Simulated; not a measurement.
**Random alloy of the zinc-blende GaAs-AlAs line, x = 0.25 (64 atoms): geometry optimisation**

Aim: bring random alloy of the zinc-blende GaAs-AlAs line, x = 0.25 (64 atoms) to a nearby minimum of the energy and see what moves.

Method: Kohn-Sham DFT, PBE, PAW (set soft_2), plane waves.

**1. Set-up**

The cell holds 64 atoms: 24 Ga, 32 As and 8 Al. Its edges and angles: a = 11.490 Å, b = 11.490 Å, c = 11.490 Å, α = 90.0°, β = 90.0°, γ = 90.0°. It derives from GaAs (zinc-blende GaAs-AlAs) and AlAs, repeated 2×2×2. Zinc-blende GaAs-AlAs: 64 atoms, 8 of 32 Ga sites given to Al at random, cell and internal coordinates interpolated linearly between the end members (Vegard's rule); not relaxed, displaced by a Gaussian of 0.02 Å. Lattice constants are starting values near those of PBE.

Before any run, some limits are plain. The host structure and its lattice constant were typed by rule, without a check against the phase diagram. Only the Γ point is sampled in the main run, in a cell whose shortest periodic width is 11 Å.

**2. Single point at the start**

The forces at the start show how far the geometry lies from a minimum of this functional.

input.yaml reads:

```yaml
crystal:
  lattice:
    - [11.49, 0.0, 0.0]
    - [0.0, 11.49, 0.0]
    - [0.0, 0.0, 11.49]
  atoms:
    - { symbol: Ga, position: [0.00283, 0.99894, 0.99908] }
    - { symbol: As, position: [0.12313, 0.12651, 0.12099] }
    - { symbol: Ga, position: [0.00304, 0.24868, 0.25056] }
    - { symbol: As, position: [0.12457, 0.37755, 0.37141] }
    - { symbol: Ga, position: [0.24944, 0.99933, 0.25197] }
    - { symbol: As, position: [0.37309, 0.1247, 0.37347] }
    - { symbol: Ga, position: [0.25007, 0.25101, 0.99808] }
    - { symbol: As, position: [0.37699, 0.37657, 0.12587] }
    - { symbol: Al, position: [0.00157, 0.99881, 0.49979] }
    - { symbol: As, position: [0.12337, 0.12453, 0.62592] }
    - { symbol: Ga, position: [0.9988, 0.24931, 0.7488] }
    - { symbol: As, position: [0.12353, 0.37383, 0.87498] }
    - { symbol: Ga, position: [0.24806, 0.00041, 0.75289] }
    - { symbol: As, position: [0.37629, 0.12467, 0.87345] }
    - { symbol: Ga, position: [0.2487, 0.25295, 0.50009] }
    - { symbol: As, position: [0.37389, 0.37533, 0.62866] }
    - { symbol: Ga, position: [0.00021, 0.50107, 0.00052] }
    - { symbol: As, position: [0.12439, 0.62301, 0.12439] }
    - { symbol: Al, position: [0.99964, 0.75102, 0.25146] }
    - { symbol: As, position: [0.12662, 0.8755, 0.37654] }
    - { symbol: Ga, position: [0.24869, 0.50218, 0.25089] }
    - { symbol: As, position: [0.37448, 0.62585, 0.37487] }
    - { symbol: Ga, position: [0.25197, 0.75265, 0.0038] }
    - { symbol: As, position: [0.37257, 0.87249, 0.12412] }
    - { symbol: Al, position: [0.00028, 0.50153, 0.50055] }
    - { symbol: As, position: [0.12148, 0.62447, 0.62644] }
    - { symbol: Al, position: [0.0004, 0.75133, 0.74961] }
    - { symbol: As, position: [0.12465, 0.87532, 0.87571] }
    - { symbol: Ga, position: [0.25035, 0.50021, 0.74883] }
    - { symbol: As, position: [0.37566, 0.62521, 0.87697] }
    - { symbol: Al, position: [0.25209, 0.75032, 0.49935] }
    - { symbol: As, position: [0.37389, 0.87574, 0.62513] }
    - { symbol: Ga, position: [0.4994, 8.0e-05, 0.99892] }
    - { symbol: As, position: [0.62622, 0.12422, 0.12713] }
    - { symbol: Ga, position: [0.5007, 0.25103, 0.24809] }
    - { symbol: As, position: [0.62529, 0.37629, 0.37334] }
    - { symbol: Ga, position: [0.74954, 6.0e-05, 0.24761] }
    - { symbol: As, position: [0.87555, 0.12647, 0.3735] }
    - { symbol: Ga, position: [0.75061, 0.24772, 0.99993] }
    - { symbol: As, position: [0.87219, 0.37695, 0.12571] }
    - { symbol: Ga, position: [0.49996, 0.99865, 0.50222] }
    - { symbol: As, position: [0.62842, 0.12177, 0.62715] }
    - { symbol: Ga, position: [0.50283, 0.25059, 0.74791] }
    - { symbol: As, position: [0.6265, 0.37469, 0.87395] }
    - { symbol: Ga, position: [0.74786, 0.00096, 0.75138] }
    - { symbol: As, position: [0.87391, 0.12591, 0.87301] }
    - { symbol: Ga, position: [0.7514, 0.25008, 0.49968] }
    - { symbol: As, position: [0.87482, 0.37651, 0.62631] }
    - { symbol: Ga, position: [0.50092, 0.50024, 0.00014] }
    - { symbol: As, position: [0.62608, 0.6254, 0.12619] }
    - { symbol: Ga, position: [0.49946, 0.74576, 0.25181] }
    - { symbol: As, position: [0.62881, 0.87577, 0.37483] }
    - { symbol: Al, position: [0.74976, 0.49979, 0.25003] }
    - { symbol: As, position: [0.87305, 0.6241, 0.37326] }
    - { symbol: Ga, position: [0.75043, 0.74948, 0.00086] }
    - { symbol: As, position: [0.8747, 0.87672, 0.12537] }
    - { symbol: Al, position: [0.50381, 0.4967, 0.49887] }
    - { symbol: As, position: [0.62657, 0.6294, 0.62457] }
    - { symbol: Al, position: [0.50008, 0.74961, 0.75232] }
    - { symbol: As, position: [0.6245, 0.87618, 0.87444] }
    - { symbol: Ga, position: [0.74778, 0.50055, 0.75088] }
    - { symbol: As, position: [0.87725, 0.62481, 0.87393] }
    - { symbol: Ga, position: [0.75098, 0.75042, 0.50049] }
    - { symbol: As, position: [0.87487, 0.87702, 0.62564] }
kpoints:
  mp_grid: { grid: [1, 1, 1] }
hamiltonian:
  xc: pbe
scf:
  occupations: { method: fermi_dirac, width: 0.025 }
output:
  forces: true
```

Started as:

```sh
dft run input.yaml --threads 4 --pin off --max-ram 8192MiB --backend cpu --events-out ev --progress --plain --runs-dir out
```

Numbers of over 12 decimals in the logs are rounded to 6 here.

The log of the run:

```text
Engine: dft, x86_64-unknown-linux-gnu
Pseudopotentials: kind: paw
Pseudopotential: Ga, paw, valence charge 13, recommended cutoff 420 eV (normal), Ga.paw
Pseudopotential: As, paw, valence charge 15, recommended cutoff 420 eV (normal), As.paw
Pseudopotential: Al, paw, valence charge 3, recommended cutoff 420 eV (normal), Al.paw
[... 5 lines on functional and potentials left out ...]
Crystal: 64 atoms, lattice volume = 1516.911 Å³
Basis set: ecut = 420 eV, 29423 PW (Γ), exchange–correlation on 160×160×160 points (8 copies of the dense FFT grid, shifted against one another)
Bands: 472, of which v1, the nominal top of the filled ones, is band 408 counted from 1 (407 counted from 0)
Symmetry: 1 space group operations
Space group: P1 (ITA 1), of the structure as read, at distance tolerance 1.1e-4 Å
k-points: 1
[... 7 lines on functional and potentials left out ...]
Initial density: superposition of atomic densities (neutral atoms: chi_scale 0, normalization atom), corrected by the library's trained network
Initial wavefunctions: pseudopotential atomic-orbital guess
Functional: x = pbe(κ = 0.804, μ = 0.219515), c = pbe(β = 0.066725)
SCF iter   1: F=—  HF=-250507.564996 eV  |F-HF|=—  |Δ(HF+E_count)|=         —  Δρ=1.68e-3  dr2=2.94e-2  ethr=1.77e-3  ⟨swp⟩=6.0  Hψ=1697  notcnv=0  defer=7
preconditioner: auto → Resta (q_TF=auto, 2.460 Å⁻¹)  ε∞=3.7  [insulator: Δε(μ)=0.474 eV  Ē_g=13.014 eV  σ=0.025 eV  W_gap=1.00  n_scr=388 (ndim 8)  ℏωp=21.2 eV  f_vac=0.075  D(μ)=0.01/eV (n_scr^D=0)  ε∞_Penn≈3.7]
SCF iter   2: F=—  HF=-250507.536377 eV  |F-HF|=—  |Δ(HF+E_count)|=   2.86e-2  Δρ=7.30e-4  dr2=6.93e-3  ethr=3.60e-6  ⟨swp⟩=2.0  Hψ=955  notcnv=0  defer=53
SCF iter   3: F=—  HF=-250507.536997 eV  |F-HF|=—  |Δ(HF+E_count)|=   6.20e-4  Δρ=4.31e-4  dr2=1.66e-3  ethr=8.49e-7  ⟨swp⟩=2.0  Hψ=821  notcnv=0  defer=53
SCF iter   4: F=—  HF=-250507.536234 eV  |F-HF|=—  |Δ(HF+E_count)|=   7.63e-4  Δρ=1.16e-4  dr2=1.85e-4  ethr=2.04e-7  ⟨swp⟩=2.0  Hψ=661  notcnv=0  defer=53
SCF iter   5: F=—  HF=-250507.536242 eV  |F-HF|=—  |Δ(HF+E_count)|=   7.22e-6  Δρ=3.47e-5  dr2=2.38e-5  ethr=2.26e-8  ⟨swp⟩=2.0  Hψ=821  notcnv=0  defer=53
SCF iter   6: F=—  HF=-250507.536867 eV  |F-HF|=—  |Δ(HF+E_count)|=   6.25e-4  Δρ=2.54e-5  dr2=6.47e-6  ethr=2.92e-9  ⟨swp⟩=2.0  Hψ=821  notcnv=0  defer=53
SCF iter   7: F=—  HF=-250507.536870 eV  |F-HF|=—  |Δ(HF+E_count)|=   2.90e-6  Δρ=4.21e-6  dr2=3.67e-7  ethr=7.93e-10  ⟨swp⟩=2.0  Hψ=822  notcnv=0  defer=53
SCF iter   8: F=—  HF=-250507.536871 eV  |F-HF|=—  |Δ(HF+E_count)|=   7.80e-7  Δρ=2.36e-6  dr2=7.78e-8  ethr=1.23e-11  ⟨swp⟩=4.0  Hψ=1698  notcnv=0
SCF iter   9: F=-250507.536871 eV  HF=-250507.536871 eV  |F-HF|=5.82e-11  |Δ(HF+E_count)|=   3.08e-8  Δρ=9.37e-7  dr2=9.74e-9  ethr=9.53e-12  ⟨swp⟩=4.0  Hψ=1536  notcnv=0
SCF 1 converged in 9 iterations: F = -250507.536871 eV  dr2 = 9.74e-9
  greatest PAW one-centre occupation: 0.999 electrons in one spin orbital (limit 2), on the As atom at site 23 (counted from 0), in its partial waves of l = 2
SCF converged after 9 iterations
Free energy (F): -250507.536871 eV
Harris-Foulkes:  -250507.536871 eV  (|F-HF|=5.82e-11)
Internal energy: -250507.536762 eV  (E = F + TS)
E sigma→0 (E₀):  -250507.536816 eV
Entropy (-TS):   -0.000109 eV (-0.002 meV/atom)
Fermi energy:    7.449536 eV
--- Per-component energies (eV) ---
  E_band       = -10079.490903
  E_kinetic    = 6255.580392
  E_local      = -118540.618758  (includes V_loc(G=0)·N_el)
  E_nonlocal   = -11164.581518
  E_hartree    = 60022.241676
  E_xc         = -4492.458458
  E_vxc        = -4137.184460  (∫ρ·V_xc dr)
  E_paw        = -110234.492101  (= ΣΔE_a)
  E_vpaw       = -2537.147664  (= ΣTr[D̂ρ^β])
  E_aug_tail   = -0.002571  (compensation charges beyond the density's cutoff)
  E_ewald      = -72353.205425
  E_smearing   = -0.000109  (= −TS)
  E_closure    = -0.000000  (closes the sum)
  Σ components = -250507.536871   (vs F -250507.536871, Δ=0.00e0)
--- Forces (eV/Å), atoms counted from 1 ---
  atom   1  Ga    -0.47446505     0.18756630    -0.05707844
  atom   2  As     0.38504559    -0.17976139     0.37413284
  atom   3  Ga    -0.37935455     0.20646651    -0.29350548
  atom   4  As    -0.01740317    -0.06079939     0.48029205
  atom   5  Ga    -0.11062316     0.12969074    -0.44478542
  atom   6  As     0.31068967     0.17854801     0.26005283
  atom   7  Ga     0.18160142     0.01937933     0.07329276
  atom   8  As    -0.28283145    -0.03245593    -0.11150455
  atom   9  Al    -0.23855481     0.21285974    -0.00825236
  atom  10  As     0.12589594     0.05452208    -0.16120107
  atom  11  Ga    -0.00281335     0.09589913     0.06172281
  atom  12  As     0.06937731     0.19137544    -0.11382013
  atom  13  Ga     0.12642551     0.05031664    -0.22746292
  atom  14  As    -0.00652768     0.17954463     0.07075730
[...]
atom  63  Ga     0.17830204     0.11609395    -0.08444126
  atom  64  As     0.09419141    -0.08678346    -0.00269791
  max |Σ_I F_I| component: 1.54e-6 eV/Å
```

Wall time 70 s (4 threads of Intel Xeon at 2.50GHz (Skylake/Cascade Lake), shared host); peak memory 2.2 GiB.

Numbers from this run:

```yaml
free_energy: -250507.5369 eV
free_energy_per_atom: -3914.1803 eV/atom
scf_cycles: 9
r_m_s_force_component: 0.219 eV/Å
longest_force: 0.8436 eV/Å
fermi_energy: 7.45 eV
```

The r.m.s. force component of 0.22 eV/Å sets the starting point.

Length of the force by element:

```
element  coordination  atoms  mean length of the force (eV/Å)  spread   least   most
     Al           all      8                            0.283   0.146   0.109  0.601
     As           all     32                            0.380   0.168   0.128  0.844
     Ga           all     24                            0.308   0.157  0.0773  0.721
```

**3. Cell and atoms relaxed**

The cell is relaxed with the atoms, since the starting lattice needn't suit this functional.

Edit input.yaml of step 2 so:

```diff
@@ -15 +15,5 @@
   forces: true
+relax:
+  f_tol: 0.04
+  max_steps: 150
+  cell: {}
```

The log of the run:

```text
[...]
Crystal: 64 atoms, lattice volume = 1516.911 Å³
Basis set: ecut = 420 eV, 29423 PW (Γ), exchange–correlation on 160×160×160 points (8 copies of the dense FFT grid, shifted against one another)
Bands: 490, of which v1, the nominal top of the filled ones, is band 408 counted from 1 (407 counted from 0)
Symmetry: 1 space group operations
[...]
k-points: 1
[...]
SCF iter   1: F=—  HF=-250507.564397 eV  |F-HF|=—  |Δ(HF+E_count)|=         —  Δρ=1.67e-3  dr2=2.92e-2  ethr=1.77e-3  ⟨swp⟩=6.0  Hψ=1782  notcnv=0  defer=1
[...]
SCF iter   9: F=-250507.536871 eV  HF=-250507.536871 eV  |F-HF|=2.27e-9  |Δ(HF+E_count)|=   4.10e-8  Δρ=9.17e-7  dr2=9.15e-9  ethr=1.04e-11  ⟨swp⟩=4.0  Hψ=1540  notcnv=0
SCF 1 converged in 9 iterations: F = -250507.536871 eV  dr2 = 9.15e-9
[...]
relax step   1: F+E_penalty+E_count = -250507.53687064 eV  Δ(F+E_penalty+E_count) = +0.000e0 eV  max|allowed force component| = 5.419e-1 eV/Å  Δτ_max = 0.0000 Å  P = +0.046 GPa  Ω = 1516.911 Å³  (9 SCF iters, dr2 threshold 1.00e-7 eV, accepted)
[...]
relax step   2: F+E_penalty+E_count = -250507.83941662 eV  Δ(F+E_penalty+E_count) = -3.025e-1 eV  max|allowed force component| = 1.519e-1 eV/Å  Δτ_max = 0.0792 Å  P = +0.090 GPa  Ω = 1514.508 Å³  energy of the carried Pulay correction = +5.393e-4 eV  (6 SCF iters, dr2 threshold 6.40e-6 eV, accepted)
[...]
relax step   3: F+E_penalty+E_count = -250507.86378795 eV  Δ(F+E_penalty+E_count) = -2.437e-2 eV  max|allowed force component| = 6.048e-3 eV/Å  Δτ_max = 0.0367 Å  P = +0.011 GPa  Ω = 1516.313 Å³  energy of the carried Pulay correction = +1.341e-4 eV  (6 SCF iters, dr2 threshold 1.44e-6 eV, accepted)
[...]
relax step   4: F+E_penalty+E_count = -250507.86378815 eV  Δ(F+E_penalty+E_count) = -2.008e-7 eV  max|allowed force component| = 6.020e-3 eV/Å  Δτ_max = 0.0000 Å  P = +0.010 GPa  Ω = 1516.313 Å³  stress off target by 1.94e-2 GPa  SCF on the basis re-selected at this cell (its energy is not comparable with the rows above)  (5 SCF iters)
basis re-selected at this cell: Δ(F+E_penalty+E_count) = -2.008e-7 eV, ΔP = -0.000 GPa vs the last step (what re-selecting the basis moved, of the pressure what is left beyond the Pulay correction that the steps carried, after the strain that the cell walked since its last selection, [...]
SCF converged after 5 iterations
Free energy (F): -250507.863788 eV
[...]
Internal energy: -250507.863711 eV  (E = F + TS)
E sigma→0 (E₀):  -250507.863749 eV
Entropy (-TS):   -0.000078 eV (-0.001 meV/atom)
Fermi energy:    7.448807 eV
[...]
--- Forces (eV/Å), atoms counted from 1 ---
  atom   1  Ga     0.00150677     0.00174570    -0.00065747
  atom   2  As    -0.00320927    -0.00073217    -0.00003573
  atom   3  Ga     0.00260563     0.00033006    -0.00068261
  atom   4  As    -0.00253542    -0.00047936     0.00043121
  atom   5  Ga    -0.00120541     0.00254121    -0.00055861
  atom   6  As    -0.00366558    -0.00021123    -0.00023715
  atom   7  Ga    -0.00121804    -0.00189785    -0.00155936
  atom   8  As     0.00144131    -0.00037081     0.00102416
  atom   9  Al    -0.00089160    -0.00225661    -0.00223376
  atom  10  As     0.00064976    -0.00084565     0.00129245
  atom  11  Ga     0.00166975     0.00118945    -0.00206217
  atom  12  As    -0.00010273    -0.00111416     0.00187390
  atom  13  Ga     0.00220917     0.00097577    -0.00197512
  atom  14  As    -0.00077737    -0.00219036    -0.00176643
[...]
atom  63  Ga    -0.00557751     0.00236190    -0.00263320
  atom  64  As     0.00233484     0.00059582     0.00066653
  max |Σ_I F_I| component: 2.78e-6 eV/Å
--- Stress (GPa, compression-positive) ---
        0.011196       0.006979      -0.007372
        0.006979       0.008068       0.008532
       -0.007372       0.008532       0.011830
  P = ⅓ Tr σ = 0.0104 GPa (0.104 kbar)
--- Relaxed structure (3 steps of the walk, 3 accepted, 1 SCFs on fresh bases) ---
  F+E_penalty+E_count = -250507.86378815 eV   max|allowed force component| = 6.020e-3 eV/Å   (the final SCF, on the basis selected at the relaxed cell)
  cell:  # Å, volume = 1516.3129 Å³
    - [11.487979, -0.000603648, 0.000589265]
    - [-0.000603648, 11.488759, -0.00100245]
    - [0.000589265, -0.00100245, 11.488732]
  atoms:
    - { symbol: Ga, position: [0.000129498, 1.000087, 1.000174] }
    - { symbol: As, position: [0.125143, 0.125242, 0.125152] }
    - { symbol: Ga, position: [8.702129755704027e-5, 0.250260, 0.250120] }
    - { symbol: As, position: [0.124684, 0.375617, 0.375571] }
[...]
- { symbol: As, position: [0.875915, 0.875167, 0.625020] }
```

Elapsed: 4.3 min, on 4 threads; peak memory 2.2 GiB.

Step by step:

```
step  energy less that of the first step (eV)  largest force component (eV/Å)  pressure (GPa)  volume (Å³)
   1                                   0.0000                          0.5419            0.05      1516.91
   2                                  -0.3025                          0.1519            0.09      1514.51
   3                                  -0.3269                          0.0060            0.01      1516.31
  4*                                  -0.3269                          0.0060            0.01      1516.31
```

Relaxation steps marked * repeat the geometry before them on a plane-wave basis chosen anew for their cell, so energy and pressure can jump there.

```csv
cell as run,before,after,change
a (Å),11.490,11.488,-0.0 %
b (Å),11.490,11.489,-0.0 %
c (Å),11.490,11.489,-0.0 %
volume (Å³/atom),23.70,23.69,-0.0 %
```

The atoms that moved most (Å, as changes of fractional coordinates times the final cell):

```csv
atom,dx,dy,dz,length
As42,-0.037,0.040,-0.027,0.060
Al57,-0.041,0.041,0.011,0.059
As2,0.023,-0.015,0.048,0.055
As58,-0.026,-0.048,0.004,0.055
Ga23,-0.021,-0.028,-0.042,0.055
As4,0.001,-0.022,0.048,0.053
Ga51,0.008,0.047,-0.019,0.051
As16,0.019,0.005,-0.047,0.050
```

The relaxation changed the energy by -5.11 meV/atom, and atoms moved by 0.032 Å r.m.s., 0.06 Å at most.

**4. Distances and neighbours after relaxation**

Bonds before and after, by the cutoffs listed below:

```csv
pair,bonds before,bonds after,mean before (Å),mean after (Å),spread before (Å),spread after (Å)
As-Ga,96,96,2.488,2.489,0.027,0.001
As-Al,32,32,2.488,2.481,0.026,0.001
```

Density 4.69 g/cm³, 23.69 Å³ an atom.

g(r), total and by pair (bins of 0.2 Å):

| r (Å) | total | As-As | As-Ga | As-Al | Ga-Ga | Ga-Al | Al-Al |
| --- | --- | --- | --- | --- | --- | --- | --- |
| 2.40 | 6.15 | 0.00 | 12.30 | 12.30 | 0.00 | 0.00 | 0.00 |
| 2.60 | 0.00 | 0.00 | 0.00 | 0.00 | 0.00 | 0.00 | 0.00 |
| 2.80 | 0.00 | 0.00 | 0.00 | 0.00 | 0.00 | 0.00 | 0.00 |
| 3.00 | 0.00 | 0.00 | 0.00 | 0.00 | 0.00 | 0.00 | 0.00 |
| 3.20 | 0.00 | 0.00 | 0.00 | 0.00 | 0.00 | 0.00 | 0.00 |
| 3.40 | 0.00 | 0.00 | 0.00 | 0.00 | 0.00 | 0.00 | 0.00 |
| 3.60 | 0.00 | 0.00 | 0.00 | 0.00 | 0.00 | 0.00 | 0.00 |
| 3.80 | 0.00 | 0.00 | 0.00 | 0.00 | 0.00 | 0.00 | 0.00 |
| 4.00 | 6.80 | 13.65 | 0.00 | 0.00 | 13.90 | 12.85 | 15.90 |
| 4.20 | 0.00 | 0.00 | 0.00 | 0.00 | 0.00 | 0.00 | 0.00 |
| 4.40 | 0.00 | 0.00 | 0.00 | 0.00 | 0.00 | 0.00 | 0.00 |
| 4.60 | 0.00 | 0.00 | 0.00 | 0.00 | 0.00 | 0.00 | 0.00 |
| 4.80 | 4.96 | 0.00 | 9.90 | 9.90 | 0.00 | 0.00 | 0.00 |
| 5.00 | 0.00 | 0.00 | 0.00 | 0.00 | 0.00 | 0.00 | 0.00 |
| 5.20 | 0.00 | 0.00 | 0.00 | 0.00 | 0.00 | 0.00 | 0.00 |
| 5.40 | 0.00 | 0.00 | 0.00 | 0.00 | 0.00 | 0.00 | 0.00 |
| 5.60 | 0.00 | 0.00 | 0.00 | 0.00 | 0.00 | 0.00 | 0.00 |
| 5.80 | 1.72 | 3.44 | 0.00 | 0.00 | 3.58 | 3.07 | 4.58 |
| 6.00 | 0.00 | 0.00 | 0.00 | 0.00 | 0.00 | 0.00 | 0.00 |
| 6.20 | 2.88 | 0.00 | 5.75 | 5.75 | 0.00 | 0.00 | 0.00 |
| 6.40 | 0.00 | 0.00 | 0.00 | 0.00 | 0.00 | 0.00 | 0.00 |
| 6.60 | 0.00 | 0.00 | 0.00 | 0.00 | 0.00 | 0.00 | 0.00 |
| 6.80 | 0.00 | 0.00 | 0.00 | 0.00 | 0.00 | 0.00 | 0.00 |
| 7.00 | 4.58 | 9.15 | 0.00 | 0.00 | 8.85 | 10.20 | 6.10 |
| 7.20 | 0.00 | 0.00 | 0.00 | 0.00 | 0.00 | 0.00 | 0.00 |
| 7.40 | 2.70 | 0.00 | 5.40 | 5.40 | 0.00 | 0.00 | 0.00 |
| 7.60 | 0.00 | 0.00 | 0.00 | 0.00 | 0.00 | 0.00 | 0.00 |
| 7.80 | 0.00 | 0.00 | 0.00 | 0.00 | 0.00 | 0.00 | 0.00 |

Bonds by pair of elements; cutoffs follow the first minimum of g(r), held within bounds set by covalent radii, and pairs that aren't listed don't count as bonded:

```csv
pair A-B,cutoff (Å),bonds,mean length (Å),spread (Å),shortest (Å),B about A,A about B
As-Ga,2.88,96,2.49,0.001,2.49,3,4
As-Al,2.88,32,2.48,0.001,2.48,1,4
```

How many atoms have how many bonded neighbours:

| element | mean | 4 |
| --- | --- | --- |
| Al | 4 | 8 |
| As | 4 | 32 |
| Ga | 4 | 24 |

Bond angles, per cent of each kind in bins of 5°:

```
angle (°)  As-Ga-As  Ga-As-Ga  Al-As-Ga  As-Al-As  Al-As-Al
  105–110     100.0     100.0     100.0     100.0     100.0
```

Bond angles (no mean is given where the spread exceeds 20°):

```csv
angle,count,mean (°),spread (°)
As-Ga-As,144,110,0.2
Ga-As-Ga,110,109,0.1
Al-As-Ga,68,110,0.1
As-Al-As,48,110,0.2
Al-As-Al,14,110,0.1
```

Rings of the network by King's shortest-path rule, up to 12 atoms, one path for each pair of neighbours; H, halogens, alkali and alkaline-earth atoms are left out, and the last column divides by all other atoms, bonded or not:

| ring size (atoms) | rings | per network atom |
| --- | --- | --- |
| 6 | 126 | 1.97 |

By these cutoffs all Al atoms have 4, all As atoms have 4 and all Ga atoms have 4 bonded neighbours. The As-Ga-As angle averages 110° with a spread of 0.2°. All rings counted have 6 atoms.

(Continued in part 2 of 3.)

[Logs are printed without paths, hosts, clocks, repeated set-up lines and the standing remarks that a program may print on its own settings, such as how far it seeks lower states.]

[Hosts, paths, dates, database ids (printed as entryN), source tags and the programs' standing remarks are cut or masked in the printed files.]
